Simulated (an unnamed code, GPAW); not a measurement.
# Work function of 1T-NbSSe monolayer at several levels

How far do functional and basis move the work function of 1T-NbSSe monolayer?

Program: GPAW 26.7.0 and the unnamed code. Level of theory: unnamed-code plane waves; layer without images along its normal, relaxation of atoms and in-plane cell, in the first sound run; inputs show where later runs differ. Results are calculated unless marked as measured.

## (1) The structure

The cell holds 3 atoms: 1 Se, 1 Nb and 1 S. Its edges and angles: a = 3.405 Å, b = 3.405 Å, c = 19.463 Å, α = 90.0°, β = 90.0°, γ = 120.0°. Vacuum lies along c.

## (2) Relaxation

Forces are removed first; all later runs use this geometry.

Contents of input.yaml:

```yaml
crystal:
  lattice:
    - [3.405, 0.0, 0.0]
    - [-1.7025, 2.9488164999, 0.0]
    - [0.0, 0.0, 19.4627737689]
  atoms:
    - { symbol: Se, position: [0.6666666667, 0.3333333333, 0.4110411031] }
    - { symbol: Nb, position: [0.0, 0.0, 0.5058335031], spin: 1.0 }
    - { symbol: S, position: [0.3333333333, 0.6666666667, 0.5889588969] }
  periodic: [true, true, false]
magnetization:
  spin_polarized: true
kpoints:
  mp_grid: { grid: [9, 9, 1] }
hamiltonian:
  xc: pbe
scf:
  occupations: { method: fermi_dirac, width: 0.05 }
relax:
  f_tol: 0.01
  max_steps: 90
  cell: {}
```

Started as:

```bash
$ dft run input.yaml --threads 4 --pin off --max-ram 8192MiB --backend cpu --events-out ev --progress --plain --runs-dir out
```

Numbers of over 12 decimals in the logs are rounded to 6 here.

The program printed:

```text
Warning: crystal.periodic: the lattice vector that does not repeat stood 0.000° off the slab's normal, 19.463 Å along it as the deck builds it. The run solves the slab on a vector along the normal, 30.726 Å long, with every atom where it was (on the deck's vector they left 16.00 Å outside them, and the widest stretch free of ions among them is 1.84 Å). A fractional position that the run reports is one of the run's ce [...]
crystal.periodic: the lattice vector that does not repeat stood 0.000° off the slab's normal, 19.463 Å along it as the deck builds it. The run solves the slab on a vector along the normal, 30.726 Å long, with every atom where it was (on the deck's vector they left 16.00 Å outside them, and the widest stretch free of ions among them is 1.84 Å). A fractional position that the run reports is one of the run's cell, which [...]
Engine: dft, aarch64-unknown-linux-gnu
Pseudopotentials: kind: paw
Pseudopotential: Se, paw, valence charge 16, recommended cutoff 420 eV (normal), Se.paw
Pseudopotential: Nb, paw, valence charge 13, recommended cutoff 420 eV (normal), Nb.paw
Pseudopotential: S, paw, valence charge 6, recommended cutoff 420 eV (normal), S.paw
Functional definition: PBE
  parameter kappa = 0.804
  parameter beta = 0.066725
  exchange = pbe_x(kappa = kappa, mu = beta*pi^2/3)
  correlation = pbe_c(beta = beta)
Crystal: 3 atoms, lattice volume = 308.507 Å³
Basis set: ecut = 420 eV, 6007 PW (Γ), exchange–correlation on 48×48×432 points (8 copies of the dense FFT grid, shifted against one another)
Bands: 22, of which v1, the nominal top of the filled ones, is band 18 counted from 1 (17 counted from 0)
Symmetry: 6 space group operations
Space group: P3m1 (ITA 156), of the structure as read, at distance tolerance 6.8e-5 Å
Magnetic group: BNS 156.49 (UNI 1279), of the structure as read, at distance tolerance 6.8e-5 Å
k-points: 12 of 81 (time reversal used)
Non-local potential: Se, projectors of the file, l = 0: 2, l = 1: 2, l = 2: 3, l = 3: 1
Non-local potential: Nb, projectors of the file, l = 0: 3, l = 1: 2, l = 2: 2, l = 3: 1
Non-local potential: S, projectors of the file, l = 0: 2, l = 1: 2, l = 2: 2
PAW form: soft (Blöchl's): semilocal exchange-correlation on the pseudo side does not see the compensation charge
PAW one-centre angular grid: Se, 590 points (default); XC on 64 Gauss nodes
PAW one-centre angular grid: Nb, 590 points (default); XC on 64 Gauss nodes
PAW one-centre angular grid: S, 110 points (default); XC on 64 Gauss nodes
Initial density: superposition of atomic densities (neutral atoms: chi_scale 0, normalization atom)
Starting moments: Σ|m| = 1 μB on 1 of 3 sites
Initial wavefunctions: pseudopotential atomic-orbital guess
Functional: x = pbe(κ = 0.804, μ = 0.219515), c = pbe(β = 0.066725)
SCF iter   1: F=—  HF=-10926.371715 eV  |F-HF|=—  |Δ(HF+E_count)|=         —  Δρ=1.62e-2 (↑1.62e-2 ↓1.24e-2)  dr2=4.28e0  dr2_m=3.68e-2  M=0.519 μB ∫|m|=0.693 μB  β_m=0.30  ethr=3.10e-3  ⟨swp⟩=14.1  Hψ=4028  notcnv=0
Mixer restart at iter 1: flushing history
preconditioner: auto → LDOS  [metal: Δε(μ)=0.088 eV  Ē_g=7.967 eV  σ=0.050 eV  W_gap=0.41  n_scr=18 (ndim 8)  ℏωp=8.7 eV  f_vac=0.757  D(μ)=1.30/eV (n_scr^D=8)]
spin=Collinear: LDOS preconditioning applied to the charge; magnetization (m = ρ↑ − ρ↓) channel mixes plain (no charge-response kernel on spin).
SCF iter   2: F=—  HF=-10925.983057 eV  |F-HF|=—  |Δ(HF+E_count)|=   3.89e-1  Δρ=9.68e-3 (↑9.68e-3 ↓7.28e-3)  dr2=1.33e0  dr2_m=1.85e-2  M=0.493 μB ∫|m|=0.659 μB  β_m=0.47  ethr=3.10e-3  ⟨swp⟩=3.8  Hψ=1364  notcnv=0  defer=1
SCF iter   3: F=—  HF=-10925.989373 eV  |F-HF|=—  |Δ(HF+E_count)|=   6.32e-3  Δρ=2.63e-3 (↑2.63e-3 ↓2.57e-3)  dr2=3.24e-2  dr2_m=3.49e-3  M=0.440 μB ∫|m|=0.572 μB  β_m=0.63  ethr=3.10e-3  ⟨swp⟩=3.6  Hψ=1173  notcnv=0  defer=1
SCF iter   4: F=—  HF=-10926.024757 eV  |F-HF|=—  |Δ(HF+E_count)|=         —  Δρ=2.05e-3 (↑2.05e-3 ↓1.57e-3)  dr2=2.61e-3  dr2_m=8.96e-3  M=0.269 μB ∫|m|=0.340 μB  β_m=0.63  ethr=9.25e-5  ⟨swp⟩=3.6  Hψ=1346  notcnv=0
SCF iter   5: F=—  HF=-10926.025857 eV  |F-HF|=—  |Δ(HF+E_count)|=   1.10e-3  Δρ=1.05e-3 (↑1.05e-3 ↓1.04e-3)  dr2=3.58e-4  dr2_m=3.07e-3  M=0.223 μB ∫|m|=0.271 μB  β_m=0.82  ethr=7.47e-6  ⟨swp⟩=3.1  Hψ=1108  notcnv=0
SCF iter   6: F=—  HF=-10926.027602 eV  |F-HF|=—  |Δ(HF+E_count)|=   1.75e-3  Δρ=3.80e-4 (↑3.80e-4 ↓3.74e-4)  dr2=1.57e-4  dr2_m=3.78e-4  M=0.131 μB ∫|m|=0.149 μB  β_m=0.79  ethr=1.02e-6  ⟨swp⟩=3.8  Hψ=1330  notcnv=0
SCF iter   7: F=—  HF=-10926.027926 eV  |F-HF|=—  |Δ(HF+E_count)|=   3.24e-4  Δρ=2.10e-4 (↑2.09e-4 ↓2.10e-4)  dr2=1.15e-5  dr2_m=1.22e-4  M=0.091 μB ∫|m|=0.100 μB  β_m=0.90  ethr=4.49e-7  ⟨swp⟩=3.1  Hψ=1172  notcnv=0
SCF iter   8: F=—  HF=-10926.028188 eV  |F-HF|=—  |Δ(HF+E_count)|=   2.62e-4  Δρ=7.97e-5 (↑7.55e-5 ↓7.97e-5)  dr2=2.00e-5  dr2_m=1.48e-5  M=0.028 μB ∫|m|=0.029 μB  β_m=0.95  ethr=3.28e-8  ⟨swp⟩=5.1  Hψ=1755  notcnv=0
SCF iter   9: F=—  HF=-10926.028218 eV  |F-HF|=—  |Δ(HF+E_count)|=   3.03e-5  Δρ=2.89e-5 (↑2.57e-5 ↓2.89e-5)  dr2=5.99e-6  dr2_m=1.70e-6  M=0.000 μB ∫|m|=0.002 μB  β_m=0.97  ethr=3.28e-8  ⟨swp⟩=3.6  Hψ=1225  notcnv=0
SCF iter  10: F=—  HF=-10926.028220 eV  |F-HF|=—  |Δ(HF+E_count)|=   2.40e-6  Δρ=1.53e-5 (↑1.43e-5 ↓1.53e-5)  dr2=1.12e-6  dr2_m=4.52e-7  M=-0.006 μB ∫|m|=0.006 μB  β_m=0.82  ethr=1.71e-8  ⟨swp⟩=3.0  Hψ=1134  notcnv=0
SCF iter  11: F=—  HF=-10926.028221 eV  |F-HF|=—  |Δ(HF+E_count)|=   5.63e-7  Δρ=4.76e-6 (↑3.57e-6 ↓4.76e-6)  dr2=2.65e-8  dr2_m=4.35e-8  M=-0.002 μB ∫|m|=0.002 μB  β_m=0.82  ethr=3.19e-9  ⟨swp⟩=3.2  Hψ=1215  notcnv=0
SCF iter  12: F=—  HF=-10926.028221 eV  |F-HF|=—  |Δ(HF+E_count)|=   1.22e-7  Δρ=6.96e-7 (↑6.22e-7 ↓6.96e-7)  dr2=2.60e-9  dr2_m=4.48e-10  M=-0.000 μB ∫|m|=0.000 μB  β_m=0.91  ethr=7.57e-11  ⟨swp⟩=4.1  Hψ=1416  notcnv=0
SCF iter  13: F=—  HF=-10926.028221 eV  |F-HF|=—  |Δ(HF+E_count)|=   1.71e-8  Δρ=3.38e-7 (↑2.47e-7 ↓3.38e-7)  dr2=4.31e-10  dr2_m=1.66e-10  M=0.000 μB ∫|m|=0.000 μB  β_m=0.79  ethr=7.42e-12  ⟨swp⟩=3.2  Hψ=1180  notcnv=0
SCF iter  14: F=-10926.028221 eV  HF=-10926.028221 eV  |F-HF|=8.95e-10  |Δ(HF+E_count)|=   2.48e-9  Δρ=6.58e-8 (↑6.58e-8 ↓6.58e-8)  dr2=1.42e-11  dr2_m=8.26e-12  M=0.000 μB ∫|m|=0.000 μB  ethr=1.23e-12  ⟨swp⟩=1.4  Hψ=1851  notcnv=0
[...]
SCF iter  10: F=-10926.192806 eV  HF=-10926.192806 eV  |F-HF|=1.03e-8  |Δ(HF+E_count)|=   1.70e-8  Δρ=5.17e-7 (↑5.17e-7 ↓4.26e-7)  dr2=3.97e-9  dr2_m=2.57e-10  M=-0.000 μB ∫|m|=0.000 μB  β_m=0.88  ethr=3.42e-10  ⟨swp⟩=3.0  Hψ=1916  notcnv=0
SCF iter  11: F=-10926.192806 eV  HF=-10926.192806 eV  |F-HF|=2.19e-9  |Δ(HF+E_count)|=   1.16e-8  Δρ=1.56e-7 (↑1.37e-7 ↓1.56e-7)  dr2=3.24e-10  dr2_m=3.88e-12  M=-0.000 μB ∫|m|=0.000 μB  ethr=1.13e-11  ⟨swp⟩=2.0  Hψ=1652  notcnv=0
the starting moments were not kept: the SCF closed with an absolute magnetisation of 1.1e-5 μB, where they sum to 1 μB in size (1 site). That is at most 0.1 of that sum. Measured as dr2_m measures the in/out step, that magnetisation stands 2.3e-11 eV from none, at or under the dr2_threshold of 3.0e-7 eV: it is no larger than a step whose dr2_m would equal this threshold.
SCF 3 converged in 11 iterations: F = -10926.192806 eV  dr2 = 3.24e-10
relax step   3: F+E_penalty+E_count = -10926.19280589 eV  Δ(F+E_penalty+E_count) = -7.622e-2 eV  max|allowed force component| = 1.212e-1 eV/Å  Δτ_max = 0.0729 Å  P = -0.254 N/m  Ω = 314.008 Å³  energy of the carried Pulay correction = -9.483e-5 eV  fix = [c, alpha, beta]  reactions: c -0.000 N/m  (11 SCF iters, dr2 threshold 3.00e-7 eV, accepted)
[...]
relax step   4: F+E_penalty+E_count = -10926.19368380 eV  Δ(F+E_penalty+E_count) = -8.779e-4 eV  max|allowed force component| = 1.745e-2 eV/Å  Δτ_max = 0.0079 Å  P = -0.026 N/m  Ω = 314.110 Å³  energy of the carried Pulay correction = -9.658e-5 eV  fix = [c, alpha, beta]  reactions: c -0.000 N/m  (6 SCF iters, dr2 threshold 3.00e-7 eV, accepted)
[...]
relax step   5: F+E_penalty+E_count = -10926.19369695 eV  Δ(F+E_penalty+E_count) = -1.315e-5 eV  max|allowed force component| = 9.283e-4 eV/Å  Δτ_max = 0.0012 Å  P = -0.001 N/m  Ω = 314.144 Å³  energy of the carried Pulay correction = -9.715e-5 eV  fix = [c, alpha, beta]  reactions: c -0.000 N/m  (6 SCF iters, dr2 threshold 1.90e-8 eV, accepted)
Initial wavefunctions: pseudopotential atomic-orbital guess (no wavefunctions were taken with the density)
iter 1 solved again at ethr=1.95e-7 eV; its pass at ethr=3.10e-3 eV (dr2=6.81e-5 eV) is discarded
SCF iter   1: F=—  HF=-10926.189207 eV  |F-HF|=—  |Δ(HF+E_count)|=         —  Δρ=7.80e-5 (↑7.80e-5 ↓7.80e-5)  dr2=1.80e-6  dr2_m=5.59e-11  M=-0.000 μB ∫|m|=0.000 μB  β_m=0.65  ethr=1.95e-7  ⟨swp⟩=5.8  Hψ=6178  notcnv=0
preconditioner: auto → LDOS  [metal: Δε(μ)=0.055 eV  Ē_g=7.786 eV  σ=0.050 eV  W_gap=0.27  n_scr=14 (ndim 8)  ℏωp=8.6 eV  f_vac=0.773  D(μ)=2.75/eV (n_scr^D=12)]
spin=Collinear: LDOS preconditioning applied to the charge; magnetization (m = ρ↑ − ρ↓) channel mixes plain (no charge-response kernel on spin).
SCF iter   2: F=—  HF=-10926.192797 eV  |F-HF|=—  |Δ(HF+E_count)|=   3.59e-3  Δρ=2.73e-5 (↑2.73e-5 ↓2.73e-5)  dr2=2.76e-7  dr2_m=2.82e-11  M=-0.000 μB ∫|m|=0.000 μB  β_m=0.60  ethr=5.15e-9  ⟨swp⟩=3.8  Hψ=1205  notcnv=0
SCF iter   3: F=—  HF=-10926.193692 eV  |F-HF|=—  |Δ(HF+E_count)|=   8.95e-4  Δρ=5.84e-6 (↑5.84e-6 ↓5.84e-6)  dr2=1.97e-8  dr2_m=2.46e-11  M=-0.000 μB ∫|m|=0.000 μB  β_m=0.68  ethr=7.87e-10  ⟨swp⟩=3.7  Hψ=984  notcnv=0
SCF iter   4: F=—  HF=-10926.193794 eV  |F-HF|=—  |Δ(HF+E_count)|=   1.02e-4  Δρ=3.30e-7 (↑3.30e-7 ↓3.28e-7)  dr2=7.77e-10  dr2_m=1.28e-11  M=-0.000 μB ∫|m|=0.000 μB  β_m=0.70  ethr=5.63e-11  ⟨swp⟩=4.3  Hψ=1206  notcnv=0
SCF iter   5: F=—  HF=-10926.193803 eV  |F-HF|=—  |Δ(HF+E_count)|=   8.48e-6  Δρ=1.40e-7 (↑1.40e-7 ↓1.26e-7)  dr2=8.69e-10  dr2_m=7.54e-12  M=-0.000 μB ∫|m|=0.000 μB  β_m=0.70  ethr=2.22e-12  ⟨swp⟩=5.7  Hψ=1627  notcnv=0
SCF iter   6: F=—  HF=-10926.193803 eV  |F-HF|=—  |Δ(HF+E_count)|=   2.48e-8  Δρ=9.01e-8 (↑9.01e-8 ↓7.98e-8)  dr2=3.50e-10  dr2_m=5.63e-12  M=-0.000 μB ∫|m|=0.000 μB  β_m=0.85  ethr=2.22e-12  ⟨swp⟩=2.0  Hψ=661  notcnv=0
SCF iter   7: F=—  HF=-10926.193803 eV  |F-HF|=—  |Δ(HF+E_count)|=   6.47e-9  Δρ=3.45e-8 (↑3.45e-8 ↓2.95e-8)  dr2=1.78e-11  dr2_m=1.90e-12  M=-0.000 μB ∫|m|=0.000 μB  β_m=0.79  ethr=1.00e-12  ⟨swp⟩=2.8  Hψ=802  notcnv=0
SCF iter   8: F=-10926.193803 eV  HF=-10926.193803 eV  |F-HF|=3.35e-10  |Δ(HF+E_count)|=  9.46e-10  Δρ=1.51e-8 (↑1.51e-8 ↓9.87e-9)  dr2=8.95e-13  dr2_m=3.38e-13  M=-0.000 μB ∫|m|=0.000 μB  ethr=1.00e-12  ⟨swp⟩=7.9  Hψ=3044  notcnv=0
the starting moments were not kept: the SCF closed with an absolute magnetisation of 6.0e-6 μB, where they sum to 1 μB in size (1 site). That is at most 0.1 of that sum. Measured as dr2_m measures the in/out step, that magnetisation stands 6.0e-12 eV from none, at or under the dr2_threshold of 1.7e-11 eV: it is no larger than a step whose dr2_m would equal this threshold.
SCF 6 converged in 8 iterations: F = -10926.193803 eV  dr2 = 8.95e-13
relax step   6: F+E_penalty+E_count = -10926.19380265 eV  Δ(F+E_penalty+E_count) = -1.057e-4 eV  max|allowed force component| = 9.004e-4 eV/Å  Δτ_max = 0.0000 Å  P = -0.000 N/m  Ω = 314.144 Å³  fix = [c, alpha, beta]  reactions: c -0.000 N/m  stress off target by 4.98e-4 N/m on what of the cell is left free  SCF on the basis re-selected at this cell (its energy is not comparable with the rows above)  (8 SCF iters)
basis re-selected at this cell: Δ(F+E_penalty+E_count) = -1.057e-4 eV, ΔP = +0.001 N/m vs the last step (what re-selecting the basis moved, of the pressure what is left beyond the Pulay correction that the steps carried, after the strain that the cell walked since its last selection, with what the two solves' SCF thresholds leave and, on support functions, any second-order correction that the steps lacked; it is no m [...]
SCF converged after 8 iterations
Magnetization: -0.0000 μB (17.5000 up, 17.5000 down)
Absolute magnetization: 0.0000 μB (∫|ρ↑−ρ↓|, with the PAW one-centre terms)
Spin contamination: 0.0000 ħ² per cell (⟨S²⟩ above its minimum at these occupations)
Per-site moments (μB) at R_I (Å): [(1.7489868196345402e-7, 1.081192), (-3.237980340469083e-6, 1.023609), (-1.1199314670495884e-7, 1.023609)]
Free energy (F): -10926.193803 eV
Harris-Foulkes:  -10926.193803 eV  (|F-HF|=3.35e-10)
Internal energy: -10926.172034 eV  (E = F + TS)
E sigma→0 (E₀):  -10926.182918 eV
Entropy (-TS):   -0.021768 eV (-7.256 meV/atom)
Fermi energy:    -5.143491 eV
--- Per-component energies (eV) ---
  E_band       = -1049.358156
  E_kinetic    = 617.969386
  E_local      = -70450.550799  (includes V_loc(G=0)·N_el)
  E_nonlocal   = -448.716817
  E_hartree    = 34761.391726
  E_xc         = -376.582766
  E_vxc        = -398.151252  (∫ρ·V_xc dr)
  E_paw        = -5584.435252  (= ΣΔE_a)
  E_vpaw       = 107.308493  (= ΣTr[D̂ρ^β])
  E_aug_tail   = -0.000580  (compensation charges beyond the density's cutoff)
  E_ewald      = 30554.753068
  E_smearing   = -0.021768  (= −TS)
  E_closure    = 0.000000  (closes the sum)
  Σ components = -10926.193803   (vs F -10926.193803, Δ=0.00e0)
--- Forces (eV/Å), atoms counted from 1 ---
  atom   1  Se     0.00000000     0.00000000    -0.00040381
  atom   2  Nb    -0.00000000    -0.00000000     0.00090067
  atom   3  S      0.00000000    -0.00000000    -0.00049590
  max |Σ_I F_I| component: 9.69e-7 eV/Å
--- 2D stress c σ (N/m, compression-positive) ---
       -0.000498       0.000000       0.000000
        0.000000      -0.000498      -0.000000
        0.000000      -0.000000      -0.000000
  P = ½ c Tr σ = -0.0005 N/m
--- Relaxed structure (5 steps of the walk, 5 accepted, 1 SCFs on fresh bases) ---
  F+E_penalty+E_count = -10926.19380265 eV   max|allowed force component| = 9.004e-4 eV/Å   (the final SCF, on the basis selected at the relaxed cell)
  cell:  # Å, volume = 314.1438 Å³
    - [3.435968, 0.0, 0]
    - [-1.717984, 2.975636, 0]
    - [0, 0, 30.725548]
  atoms:
    - { symbol: Se, position: [0.666667, 0.333333, 0.264608] }
    - { symbol: Nb, position: [0, 0, 0.320363] }
    - { symbol: S, position: [0.333333, 0.666667, 0.368883] }
```

Elapsed: 32 s, on 4 threads of Arm Neoverse V1, shared host; peak memory 0.67 GiB.

Relaxation path:

| step | energy less that of the first step (eV) | largest force component (eV/Å) | volume (Å³) |
| --- | --- | --- | --- |
| 1 | 0.0000 | 1.3768 | 308.51 |
| 2 | -0.0884 | 1.3117 | 308.87 |
| 3 | -0.1646 | 0.1212 | 314.01 |
| 4 | -0.1655 | 0.0175 | 314.11 |
| 5 | -0.1655 | 0.0009 | 314.14 |
| 6* | -0.1656 | 0.0009 | 314.14 |

Relaxation steps marked * repeat the geometry before them on a plane-wave basis chosen anew for their cell, so energy and pressure can jump there.

The run keeps the 6 symmetry operations that it works with, so distortions that break them were not tested.

| cell as run | before | after | change |
| --- | --- | --- | --- |
| a (Å) | 3.405 | 3.436 | +0.9 % |
| b (Å) | 3.405 | 3.436 | +0.9 % |

The atoms that moved most (Å, along periodic axes as changes of fractional coordinates times the final cell, across vacuum about the mean position):

| atom | dx | dy | dz | length |
| --- | --- | --- | --- | --- |
| Se1 | 0.000 | 0.000 | 0.130 | 0.130 |
| S3 | 0.000 | 0.000 | -0.129 | 0.129 |

The relaxed structure:

```
Se Nb S
1.0
     3.43597    0.00000    0.00000
    -1.71798    2.97564    0.00000
     0.00000    0.00000   30.72555
Se Nb S
1 1 1
Direct
  0.66667 0.33333 0.26461
  0.00000 0.00000 0.32036
  0.33333 0.66667 0.36888
```

This step gave:

```yaml
free_energy: -10926.1938 eV
smearing_term_ts: 0.02177 eV
symmetry_operations: 6
```

The relaxation lowered the energy of the cell by 0.166 eV.

(Part 1 of 3 ends here.)

[Logs are printed without paths, hosts, clocks, repeated set-up lines and the standing remarks that a program may print on its own settings, such as how far it seeks lower states.]

[Hosts, paths, dates, database ids (printed as entryN), source tags and the programs' standing remarks are cut or masked in the printed files.]
